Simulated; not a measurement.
## Random alloy of the polar orthorhombic (Pca2_1) HfO2 with Si on Hf sites line, x = 0.1562 (96 atoms): a reference run and its variants

The cell holds 96 atoms: 27 Hf, 5 Si and 64 O. Its edges and angles: a = 10.425 Å, b = 9.990 Å, c = 10.049 Å, α = 90.0°, β = 90.0°, γ = 90.0°. It derives from HfO2 (polar orthorhombic (Pca2_1) HfO2 with Si on Hf sites) and SiO2, repeated 2×2×2. Polar orthorhombic (Pca2_1) HfO2 with Si on Hf sites: 96 atoms, 5 of 32 Hf sites given to Si at random, cell and internal coordinates interpolated linearly between the end members (Vegard's rule); not relaxed, displaced by a Gaussian of 0.02 Å. Lattice constants are starting values near those of PBE.

Geometry: as built.

Reference run: Kohn-Sham DFT, PBE, PAW (set soft_2), plane waves, cutoff 420 eV, Γ point, gaussian smearing of 0.05 eV.

| Quantity | Value |
| --- | --- |
| r.m.s. force component | 0.8869 eV/Å |
| pressure | 3.846 GPa |
| gap (highest filled to lowest empty level) | 2.234 eV |
| SCF cycles | 10 |
| time | 17 s on 4 threads of INTEL XEON PLATINUM 8581C at 2.30GHz (Emerald Rapids), shared host |

**Question.** The same geometry is run again with each of these changes. How far do the results move, and how long does each run take?
- functional HSE06
- functional r2SCAN (500 eV)
- functional LDA
- functional PBEsol

Each row is set against the plane-wave reference (Kohn-Sham DFT, PBE, PAW (set soft_2), plane waves; r.m.s. force component 0.887 eV/Å). Times are for 4 threads of INTEL XEON PLATINUM 8581C at 2.30GHz (Emerald Rapids), shared host. The reference's time includes grids, which some other runs skip.

| run | Δ force, r.m.s. (meV/Å) | share of r.m.s. force (%) | Δ pressure (GPa) | Δ gap (eV) | cycles | time | host memory (GiB) |
| --- | --- | --- | --- | --- | --- | --- | --- |
| reference | - | - | - | - | 10 | 17 s | 2.0 |
| functional HSE06 | 102 | 11.6 | -6.65 | 1.48 | 25 | 5.7 min | 5.1 |
| functional r2SCAN (500 eV) | 53.4 | 6.02 | -6.09 | 0.541 | 10 | 30 s | 3.6 |
| functional LDA | 94.2 | 10.6 | -13.8 | -0.0756 | 10 | 15 s | 1.9 |
| functional PBEsol | 50.3 | 5.67 | -7.58 | -0.0223 | 10 | 16 s | 2.0 |

Among the changes of functional, dispersion, potentials or spin set against this reference, functional HSE06 moves the forces most, by 102 meV/Å r.m.s. (12 %). The gap changes by +1.48 eV with HSE06. 

[Hosts, paths, dates, database ids (printed as entryN), source tags and the programs' standing remarks are cut or masked in the printed files.]
